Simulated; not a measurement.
Rows from a G0W0 calculation on ZrSe2 (2H monolayer) (G0W0 on PBE, plane waves, PAW; PAW set soft_1; 6×6×1 mesh, 320 empty bands, screening to 54 eV, PAW set soft_1 files), in eV. Spin-orbit coupling is left out.

| row | Σx | Σc | Vxc | Z |
| --- | --- | --- | --- | --- |
| A | -17.21 | 2.01 | -14.80 | 0.70 |
| B | -9.14 | -3.74 | -13.40 | 0.71 |
| C | -11.24 | -5.68 | -17.81 | 0.69 |
| D | -10.11 | -4.73 | -15.60 | 0.71 |
| E | -9.71 | -4.31 | -14.71 | 0.70 |
| F | -17.38 | 1.88 | -15.13 | 0.70 |

Which rows are filled states and which are empty ones, and how can one tell?

Filled: A and F. Empty: B, C, D and E. The sign of Σc tells: for a filled state bare exchange, which holds its interaction with itself, lies below Vxc (Σx − Vxc is -2.2 eV or lower here) and screening gives part back as a positive Σc. For an empty state Σx lies above Vxc (+4.3 eV or more) and the Coulomb hole leaves Σc negative.

Run time: 2 min on 4 threads of Arm Neoverse V2, shared host (G0W0, PBE, ZrSe2, 3 atoms, k-mesh 6×6×1, cutoff 420 eV, 320 empty bands, screening cutoff 54 eV, contour deformation).

[Runs of the session that timed out or met a known fault of the program may be left out.]

[Cells called generated may have been cut or substituted from an entry of the Crystallography Open Database or the Materials Project.]

[Hosts, paths, dates, database ids (printed as entryN), source tags and the programs' standing remarks are cut or masked in the printed files.]
